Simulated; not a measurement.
# HfB2 (P6/mmm): electron–phonon coupling and resistivity, part 2 of 4

The plan: relax HfB2 (P6/mmm), check its phonons, and, if the lattice is stable, compute its Eliashberg function and ρ(T).

DFT PBE, scalar-relativistic, plane waves, PAW; PAW set soft_1.

So far. Step 2 (Relaxing cell and atoms): The largest force is now zero by symmetry and the largest stress component 0.0078 GPa. Step 3 (Tight relaxation): The largest force is now zero by symmetry and the largest stress component 0.0018 GPa, small enough for phonons. The relaxed cell has a = 3.144, c = 3.490 Å (conventional setting).

### 4. Phonons: q 2×2×2, k 6×6×4

Before any scattering is computed, the phonons show whether the structure is a minimum.

Contents of input.yaml:

```yaml
crystal:
  lattice:
    - [3.1439123296, 0.0, 0.0]
    - [-1.5719561648, 2.7227079448, 0.0]
    - [0.0, 0.0, 3.4899585409]
  atoms:
    - { symbol: Hf, position: [0.0, 0.0, 0.0] }
    - { symbol: B, position: [0.3333333333, 0.6666666667, 0.5] }
    - { symbol: B, position: [0.6666666667, 0.3333333333, 0.5] }
kpoints:
  mp_grid: { grid: [6, 6, 4] }
hamiltonian:
  xc: pbe
  pseudopotentials: { kind: paw, paw: { folder: soft_1 } }
scf:
  occupations: { method: methfessel_paxton, width: 0.2 }
output:
  eigenvalues: true
phonons:
  method: dfpt
  qmesh: [2, 2, 2]
  temperatures: { t_max: 1000, t_step: 50 }
  qpath:
    path:
      - [[0.0, 0.0, 0.0], [0.5, 0.0, 0.0], [0.33333333, 0.33333333, 0.0], [0.0, 0.0, 0.0], [0.0, 0.0, 0.5], [0.5, 0.0, 0.5], [0.33333333, 0.33333333, 0.5], [0.0, 0.0, 0.5]]
      - [[0.5, 0.0, 0.5], [0.5, 0.0, 0.0]]
      - [[0.33333333, 0.33333333, 0.5], [0.33333333, 0.33333333, 0.0]]
    npoints: 10
```

Command:

```bash
dft run input.yaml --threads 4 --pin off --max-ram 12288MiB --backend cpu --events-out ev --progress --plain --runs-dir out
```

Numbers of over 12 decimals in the logs are rounded to 6 here.

Log:

```text
Warning: phonons: the dynamical matrix that this run interpolates holds no multipole term above the dipole-dipole one, and a site of this crystal is no centre of inversion, so its interpolated transverse optical and acoustic branches and sound speeds can stay off near Gamma, and the density of states and the thermodynamics with them. What a run solves at a wave vector of phonons.qpoints, Gamma apart, where the deck admits one, is free of this, and under fd what a larger phonons.supercell samples
[...]
Crystal: 3 atoms, lattice volume = 29.874 Å³
Basis set: ecut = 420 eV, 563 PW (Γ), exchange–correlation on 48×48×48 points (8 copies of the dense FFT grid, shifted against one another)
Bands: 20, of which v1, the nominal top of the filled ones, is band 16 counted from 1 (15 counted from 0)
Symmetry: 24 space group operations
k-points: 21 of 144
[...]
SCF iter   1: F=—  HF=-16037.686655 eV  |F-HF|=—  |Δ(HF+E_count)|=         —  Δρ=6.67e-2  dr2=2.14e0  ethr=3.10e-3  ⟨swp⟩=4.2  Hψ=1700  notcnv=0
[...]
SCF iter  10: F=-16037.012860 eV  HF=-16037.012860 eV  |F-HF|=3.64e-12  |Δ(HF+E_count)|=    0.00e0  S|Δr|=    0.00e0  Δρ=6.21e-8  dr2=3.83e-13  ethr=1.00e-12  ⟨swp⟩=6.5  Hψ=2141  notcnv=0
SCF 1 converged in 10 iterations: F = -16037.012860 eV  dr2 = 3.83e-13
[...]
SCF iter   1: F=—  HF=-16037.012860 eV  |F-HF|=—  |Δ(HF+E_count)|=         —  Δρ=6.92e-8  dr2=9.76e-13  ethr=3.62e-9  ⟨swp⟩=4.3  Hψ=3340  notcnv=0
eigensolver tolerance schedule: the retry pair's looser diagonalisation over-reported the residual by 1188432.04 of it (diagonalisation noise at an unbounded share of the residual, at the tolerance the schedule requests for it); recorded, not acted on — ethr = c·dr2/N_el stays at c = 1.0e-1
[...]
SCF iter   2: F=-16037.012860 eV  HF=-16037.012860 eV  |F-HF|=1.46e-11  |Δ(HF+E_count)|=   3.08e-8  S|Δr|=    0.00e0  Δρ=8.17e-8  dr2=1.11e-12  ethr=1.00e-12  ⟨swp⟩=7.5  Hψ=2238  notcnv=0
SCF 2 converged in 2 iterations: F = -16037.012860 eV  dr2 = 1.11e-12
phonons: the bands overlap, so this run is a metal and interpolates without the dipole-dipole term. If the crystal is really an insulator or semiconductor, its LO-TO splitting is missing
NSCF: frozen V_eff on 21 k-points
[...]
DFPT response loops at q = (0, 0, 0) (fractional): preconditioner auto → Kerker (q_TF=auto, 2.760 Å⁻¹) (partly filled bands, converged f_vac=0.000); β = 1.00, the filter's whole step (`scf.mixing.beta` (0.50) is not read by the response loops under this deck's `scf.mixing.preconditioner`; to damp them name `kerker` or `kerker_dos`, under which they read `scf.mixing.beta`, and type it under 1.00, their step now; both keys bind the ground state too); Broyden in place of MSR1
[...]
SCF converged after 10 iterations
Stability not checked: this state was not tested for a lower state beside it, because cold or Methfessel-Paxton smearing, or corrected tetrahedra, fill the levels in a way that the test cannot read (fill_not_monotonic; see scf.lower_state_search)
Free energy (F): -16037.012860 eV
[...]
Internal energy: -16037.012013 eV  (E = F + TS)
E sigma→0 (E₀):  -16037.012648 eV
Entropy (-TS):   -0.000847 eV (-0.282 meV/atom)
Fermi energy:    18.725460 eV
[...]
--- Band table (eV; the first three rows and the last of 21) ---
  k-point 0: bands = [... 12 lower, 16.0762, 16.1888, 16.1888, 16.3152, 23.0550, 23.0550, 23.6784, 23.6784]
  k-point 1: bands = [... 12 lower, 12.9492, 16.8055, 16.8055, 19.2097, 20.4593, 20.4593, 21.9996, 21.9996]
  k-point 2: bands = [... 12 lower, 10.7306, 17.9250, 17.9250, 19.3922, 19.3922, 20.0689, 20.0689, 21.2455]
  k-point 20: bands = [... 12 lower, 9.9922, 13.5701, 15.9178, 15.9178, 23.4598, 24.4701, 25.9207, 25.9207]
--- Phonons (Γ-DFPT): 4 representative perturbations + reference (Σ response iterations 12) ---
  ASR residual: 3.810e-5 → 0.000e0 eV/Å²; symmetrization residual: 4.808e-7 eV/Å²
  ASR residual per site (eV/Å²): 3.81e-5 2.07e-5 2.07e-5
  Γ frequencies (cm⁻¹): 0.00 0.00 0.00 434.77 439.44 439.44 527.36 751.25 751.25
--- Phonons (arbitrary-q DFPT): 4 irreducible q on the 2×2×2 mesh ---
  q = [0.0000, 0.0000, 0.0000] (star 1, of the zone-centre solve; hermiticity 6.57e-8, symmetrization 2.98e-12): 0.00 0.00 0.00 434.77 439.44 439.44 527.36 751.25 751.25
  q = [0.0000, 0.0000, -0.5000] (star 1, 4 solved perturbations in 120 linear systems a pass and spin channel, the states on 39 of 144 k-point pairs; hermiticity 1.75e-8, symmetrization 5.43e-9): 150.83 150.83 185.73 417.69 417.69 503.25 631.94 808.62 808.62
  q = [0.0000, -0.5000, 0.0000] (star 3, 6 solved perturbations on 39 of 144 k-point pairs; hermiticity 1.84e-8, symmetrization 5.48e-14): 144.75 169.29 208.68 494.98 509.05 516.61 679.16 707.39 746.32
[...]
sum rule: each row above includes the acoustic sum rule's correction from the zone centre's row sums; it moved no ω² by more than (0.72 cm⁻¹)²
  mesh force constants: q→R imaginary residual 1.04e-17; ASR residual 3.810e-5 → 0.000e0 eV/Å²; symmetrization residual 1.066e-14 eV/Å²
  interpolated dispersion: 93 rows × 9 modes
  density of states and harmonic sums: on the 24×24×18 q-mesh, interpolated from the force constants of a 2×2×2 supercell (no non-analytic term)
  largest difference from the sums on the solved wave vectors: F 5.99e-2 eV, S 9.21e-5 and C_V 3.23e-5 eV/K
  zero-point energy: 0.258589 eV/cell   skipped modes (ω ≤ 0): 3   left out of the sums: 3.22e-5 of the cell's modes: C_V's classical limit lies that fraction below 3 k_B per atom; for a crystal, a wire or a layer, F and S can be off by more, and a phonons.interpolated_qmesh denser along its periods is the remedy for the sampling
```

It took 13 s on 4 threads of Arm Neoverse V1, shared host; peak memory 0.45 GiB.

This step gave:

```
zero point energy                                                              : 0.2586 eV/cell
share of imaginary modes in the plain interpolation between solved wavevectors : 0
highest frequency, solved or plainly interpolated                              : 808.6 cm⁻¹
Debye temperature (second moment)                                              : 961 K
```

Solved on the 2×2×2 mesh alone; all other wavevectors are interpolated. Phonon branches along the path, in cm⁻¹:

```tsv
point	branch 1	branch 2	branch 3	branch 4	branch 5	branch 6	branch 7	branch 8	branch 9
Γ	0	0	0	435	439	439	527	751	751
halfway	121	126	170	466	467	517	559	722	767
M	145	169	209	495	509	517	679	707	746
halfway	159	173	202	499	507	562	682	708	722
K	177	184	184	505	505	636	676	676	713
halfway	135	138	179	474	490	514	579	720	762
Γ	0	0	0	435	439	439	527	751	751
halfway	104	104	136	429	429	469	582	780	780
A	151	151	186	418	418	503	632	809	809
halfway	167	171	173	463	521	533	622	781	795
L	165	181	189	520	547	603	680	735	742
halfway	164	184	190	555	559	595	682	714	740
H	164	190	190	576	576	620	679	679	734
halfway	171	171	175	486	526	554	618	775	786
A	151	151	186	418	418	503	632	809	809
jump to L	165	181	189	520	547	603	680	735	742
halfway	164	168	199	518	528	551	694	712	741
M	145	169	209	495	509	517	679	707	746
jump to H	164	190	190	576	576	620	679	679	734
halfway	170	186	186	542	542	628	677	677	723
K	177	184	184	505	505	636	676	676	713
```

The phonon branches as a text plot (rows in cm⁻¹):

```
    792 |                      ********          *****
    758 |********     *********       *****    ***       ***
    724 |  ***   **********              *******      ***   *****
    691 |     ********                   ******       ***********
    657 |     *      **                 *     **
    623 |          *** *        ********     *  ******      *****
    590 |    *    *     *      *       **********     **
    556 |   *         *  *    *       * ***** ** *    ***   **
    522 |***********  ********     ********     ***** ******  ***
    489 |  * ************ *     ***   **         * * *     *
    455 |****            *******   ***            ***
    421 |*                 **********               **
    387 |
    354 |
    320 |
    286 |
    253 |
    219 |     ****                                       ***
    185 |   **  *********        ********************************
    152 |    ******   ****     ******* ********** ************
    118 |  ***          ***    **
     84 | **              *   *
     51 |**                * **
     17 |*                 **
         Γ      M   K       Γ     A      L   H      A|L   M|H   K
```

Lowest modes at the softest wavevector of the mesh. The modes at q = (0.000, 0.500, 0.000) (shares of kinetic energy by element, %):

```tsv
mode	frequency (cm⁻¹)	Hf %	B %
1	144.7	100	0
2	169.3	99	1
3	208.7	100	0
4	495.0	1	99
5	509.1	0	100
6	516.6	0	100
```

Displacements in mode 1 (144.7 cm⁻¹), the largest set to 1, in the home cell:
```
Hf1  1.00  0.00  0.00
B2  -0.05  0.00  0.00
B3   0.05  0.00  0.00
```

Displacements in mode 3 (208.7 cm⁻¹), the largest set to 1, in the home cell:
```
Hf1  0.00  1.00  0.00
B2   0.00  0.10  0.00
B3   0.00 -0.10  0.00
```

Among the solved wavevectors the lowest mode, translations apart, is 145 cm⁻¹, so these are real on this k mesh.

### 5. Coupling and resistivity: q 2×2×2, k 6×6×4, scattering 12×12×8

The cheapest meshes give a first estimate and the cost of a run.

Edit input.yaml of step 4 so:

```diff
@@ -28 +28,6 @@
     npoints: 10
+  electrical_resistivity:
+    mesh: [12, 12, 8]
+    temperatures: [20.0, 50.0, 77.0, 100.0, 150.0, 200.0, 300.0, 400.0, 600.0, 800.0]
+  superconductivity: { mesh: [12, 12, 8], eliashberg_equations: false }
+  electron_occupations: "off"
```

Log:

```text
[...]
Crystal: 3 atoms, lattice volume = 29.874 Å³
Basis set: ecut = 420 eV, 563 PW (Γ), exchange–correlation on 48×48×48 points (8 copies of the dense FFT grid, shifted against one another)
Bands: 20, of which v1, the nominal top of the filled ones, is band 16 counted from 1 (15 counted from 0)
Symmetry: 24 space group operations
k-points: 21 of 144
[...]
SCF iter   1: F=—  HF=-16037.686655 eV  |F-HF|=—  |Δ(HF+E_count)|=         —  Δρ=6.67e-2  dr2=2.14e0  ethr=3.10e-3  ⟨swp⟩=4.2  Hψ=1700  notcnv=0
[...]
SCF iter  10: F=-16037.012860 eV  HF=-16037.012860 eV  |F-HF|=3.64e-12  |Δ(HF+E_count)|=    0.00e0  S|Δr|=    0.00e0  Δρ=6.21e-8  dr2=3.83e-13  ethr=1.00e-12  ⟨swp⟩=6.5  Hψ=2141  notcnv=0
SCF 1 converged in 10 iterations: F = -16037.012860 eV  dr2 = 3.83e-13
[...]
SCF iter   2: F=-16037.012860 eV  HF=-16037.012860 eV  |F-HF|=1.46e-11  |Δ(HF+E_count)|=   3.08e-8  S|Δr|=    0.00e0  Δρ=8.17e-8  dr2=1.11e-12  ethr=1.00e-12  ⟨swp⟩=7.5  Hψ=2238  notcnv=0
SCF 2 converged in 2 iterations: F = -16037.012860 eV  dr2 = 1.11e-12
[...]
SCF iter   1: F=—  HF=-16037.686655 eV  |F-HF|=—  |Δ(HF+E_count)|=         —  Δρ=6.67e-2  dr2=2.14e0  ethr=3.10e-3  ⟨swp⟩=4.2  Hψ=1700  notcnv=0
[...]
SCF iter  10: F=-16037.012860 eV  HF=-16037.012860 eV  |F-HF|=3.64e-12  |Δ(HF+E_count)|=    0.00e0  S|Δr|=    0.00e0  Δρ=6.23e-8  dr2=3.87e-13  ethr=1.00e-12  ⟨swp⟩=4.8  Hψ=1529  notcnv=0
SCF 3 converged in 10 iterations: F = -16037.012860 eV  dr2 = 3.87e-13
[...]
SCF converged after 10 iterations
[...]
Free energy (F): -16037.012860 eV
[...]
Internal energy: -16037.012013 eV  (E = F + TS)
E sigma→0 (E₀):  -16037.012648 eV
Entropy (-TS):   -0.000847 eV (-0.282 meV/atom)
Fermi energy:    18.725460 eV
[...]
--- Band table (eV; the first three rows and the last of 21) ---
  k-point 0: bands = [... 12 lower, 16.0762, 16.1888, 16.1888, 16.3152, 23.0550, 23.0550, 23.6784, 23.6784]
  k-point 1: bands = [... 12 lower, 12.9492, 16.8055, 16.8055, 19.2097, 20.4593, 20.4593, 21.9996, 21.9996]
  k-point 2: bands = [... 12 lower, 10.7306, 17.9250, 17.9250, 19.3922, 19.3922, 20.0689, 20.0689, 21.2455]
  k-point 20: bands = [... 12 lower, 9.9922, 13.5701, 15.9178, 15.9178, 23.4598, 24.4701, 25.9207, 25.9207]
[...]
ASR residual: 4.092e-5 → 0.000e0 eV/Å²; symmetrization residual: 5.773e-8 eV/Å²
  ASR residual per site (eV/Å²): 4.09e-5 1.94e-5 1.94e-5
  Γ frequencies (cm⁻¹): 0.00 0.00 0.00 434.77 439.44 439.44 527.36 751.25 751.25
--- Phonons (arbitrary-q DFPT): 4 irreducible q on the 2×2×2 mesh ---
[...]
interpolated dispersion: 93 rows × 9 modes
[...]
--- Electrical resistivity: potentials and phonons of a 2×2×2 supercell ---
  scattering by harmonic phonons alone, with no dipole-dipole term; scattering by other electrons, impurities, surfaces and spin disorder is left out, and so is spin–orbit coupling
  the resistivity is that of a variational response, whose dependence on the energy is improved iteratively
  at the Fermi level of each mesh (of a tensor a third of its trace):
           mesh   spin    states/(eV spin)  plasma energy (eV)         λ      λ_tr    ħω_log (meV)
        12×12×8                     0.1142              4.3120    0.1084    0.1140          37.870
          6×6×4                     0.1324              4.7512    0.1256    0.1334          40.111
  resistivity on the deck's mesh, µΩ·cm:
     T (K)       trace/3  mesh converged            xx            yy            zz    lowest order   relaxation time
     20.00     4.8973e-4              no     4.3714e-4     4.3714e-4     5.9491e-4       1.1536e-3         5.6748e-4
     50.00     8.1887e-2              no     6.7683e-2     6.7683e-2     1.1029e-1       1.3371e-1         8.4047e-2
     77.00     3.8892e-1              no     3.0958e-1     3.0958e-1     5.4760e-1       4.9055e-1         3.8631e-1
    100.00     7.6239e-1              no     5.9692e-1     5.9692e-1      1.0933e0       8.7353e-1         7.4622e-1
    150.00      1.7238e0              no      1.3421e0      1.3421e0      2.4870e0        1.8687e0          1.6725e0
    200.00      2.8776e0              no      2.2559e0      2.2559e0      4.1210e0        3.0743e0          2.7894e0
    300.00      5.5775e0              no      4.4490e0      4.4490e0      7.8343e0        5.8301e0          5.4113e0
    400.00      8.4218e0              no      6.8090e0      6.8090e0      1.1647e1        8.7067e0          8.1805e0
    600.00      1.3969e1              no      1.1488e1      1.1488e1      1.8930e1        1.4415e1          1.3590e1
    800.00      1.9314e1              no      1.6048e1      1.6048e1      2.5848e1        2.0091e1          1.8801e1
  mean free path at 20 K (of a tensor a third of its trace): 744692 nm by what each carries, 544691 by the Fermi surface alone
  Hall coefficient in a weak field at 20 K (a third of the trace): -2.721e-9 m³/C (how far it moves between the two finest meshes is not known); by each state's relaxation time: -3.112e-9 m³/C; by a constant relaxation time: -1.790e-9 m³/C
[...]
the resistivity times a path that all electrons share, by the Fermi surface of the deck's mesh alone (a third of the trace): 2.687e-15 Ω·m²
  not converged in the mesh (λ; λ_tr; the resistivity at 20 K by 79.94 %; the resistivity at 50 K by 19.55 %; the resistivity at 77 K by 12.20 %; the resistivity at 100 K by 9.88 %; the resistivity at 150 K by 8.19 %; the resistivity at 200 K by 7.56 %; the resistivity at 300 K by 6.75 %; the resistivity at 400 K by 6.35 %; the resistivity at 600 K by 6.25 %; the resistivity at 800 K by 6.44 %): between neighbouring  [...]
  vibrations of 8 cells: unjudged by the run; compare a larger repeat
  the changes of the potential over all sites missed a rigid shift's by 0.00 % (the site terms' by 0.08 %)
  between the force constants' wavevectors the phonons are obtained by Fourier interpolation alone: phonons.electron_occupations is off
--- Superconductivity: potentials and phonons of a 2×2×2 supercell ---
  pairing by harmonic phonons, in the closed forms alone; spin fluctuations are left out, and so is spin–orbit coupling
           mesh         λ    ħω_log (meV)  μ* declared at (meV)
        12×12×8    0.1084          37.870               54.450
          6×6×4    0.1256          40.111               56.225
  λ by the species' shares of the modes' patterns: Hf 0.0556, B 0.0528
  transition temperature on the deck's mesh (K), isotropic and anisotropic, restricted to the Fermi surface (FSR) and over the full bandwidth (FBW), and the last with the density of states resolved in a narrower window:
        μ*   McMillan   Allen–Dynes      iso. FSR      iso. FBW    aniso. FSR    aniso. FBW  narrow window
      0.08      0.000         0.000             -             -             -             -              -
      0.10      0.000         0.000             -             -             -             -              -
      0.12          -             -             -             -             -             -              -
      0.13          -             -             -             -             -             -              -
      0.14          -             -             -             -             -             -              -
      0.16          -             -             -             -             -             -              -
      0.20          -             -             -             -             -             -              -
  not judged without the Eliashberg equations: between neighbouring meshes, the two finest first, λ moves by 15.93 %
  vibrations of 8 cells: unjudged by the run; compare a larger repeat
[...]
```

The job ended after 34 s (4 threads; peak memory 0.57 GiB; 2 min of CPU time).

This step gave:

* resistivity at 300 K: 5.577 μΩ cm, mean of the axes
* coupling constant λ: 0.1084
* density of states at the Fermi level: 0.1142 states/eV a spin and cell
* log mean phonon energy ħω_log: 37.87 meV
* transport coupling constant λ_tr: 0.1113, 0.1113, 0.1194 (xx, yy, zz)
* Drude plasma energy: 4.6, 4.6, 3.668 eV (xx, yy, zz)
* resistivity times mean free path: 23, 23, 34.6 × 10⁻¹⁶ Ω m² (xx, yy, zz)
* second-moment phonon energy ħω₂: 54.45 meV

The Eliashberg function α²F has structure finer than the step of the table below, so its rows give means over 2.5 meV, whole bins alone (the curve runs from 0.392 to 99.9 meV). Peaks (meV: height): α²F 20.76: 0.168, 65.40: 0.114, 83.42: 0.0548, 94.38: 0.0931; α²F tr 20.76: 0.183, 65.40: 0.127, 83.42: 0.0672, 95.17: 0.0991.

Eliashberg function α²F against phonon energy; means over each step:

```tsv
phonon energy (meV)	α²F	α²F tr
2.5	0	0
5.0	7.0e-5	3.8e-5
7.5	3.9e-4	3.1e-4
10.0	0.00117	7.7e-4
12.5	0.00253	0.00182
15.0	0.00562	0.00490
17.5	0.0207	0.0210
20.0	0.0850	0.0887
22.5	0.0898	0.0985
25.0	0.0262	0.0285
27.5	0	0
30.0	0	0
32.5	0	0
35.0	0	0
37.5	0	0
40.0	0	0
42.5	0	0
45.0	0	0
47.5	0	0
50.0	0	0
52.5	0.00106	5.9e-4
55.0	0.00736	0.00617
57.5	0.0134	0.0131
60.0	0.0318	0.0298
62.5	0.0694	0.0748
65.0	0.105	0.112
67.5	0.0826	0.0889
70.0	0.0616	0.0613
72.5	0.0490	0.0469
75.0	0.0332	0.0328
77.5	0.0169	0.0179
80.0	0.0148	0.0172
82.5	0.0304	0.0365
85.0	0.0231	0.0280
87.5	0.0289	0.0393
90.0	0.0418	0.0525
92.5	0.0604	0.0615
95.0	0.0745	0.0770
97.5	0.0281	0.0244
```

Resistivity, by row:

```tsv
T (K)	ρ_xx (μΩ cm)	ρ_yy	ρ_zz	ρ by Ziman's lowest order, mean	ρ by relaxation times, mean	within 2 % of the coarser mesh
20	4.37e-4	4.37e-4	5.95e-4	0.001154	5.67e-4	no
50	0.06768	0.06768	0.1103	0.1337	0.08405	no
77	0.3096	0.3096	0.5476	0.4905	0.3863	no
100	0.5969	0.5969	1.093	0.8735	0.7462	no
150	1.342	1.342	2.487	1.869	1.673	no
200	2.256	2.256	4.121	3.074	2.789	no
300	4.449	4.449	7.834	5.83	5.411	no
400	6.809	6.809	11.65	8.707	8.181	no
600	11.49	11.49	18.93	14.41	13.59	no
800	16.05	16.05	25.85	20.09	18.8	no
```

By its own test the run is not converged in the mesh. λ = 0.108 and 5.58 μΩ cm at 300 K. The run's own test puts 7 % between its two finest meshes on the component of the resistivity at 300 K that moves most, so it is not converged. By the run's own test λ moves by 16 % between its two finest scattering meshes.

[end of part 2 of 4]

[Logs are printed without paths, hosts, clocks, repeated set-up lines and the standing remarks that a program may print on its own settings, such as how far it seeks lower states.]

[Hosts, paths, dates, database ids (printed as entryN), source tags and the programs' standing remarks are cut or masked in the printed files.]
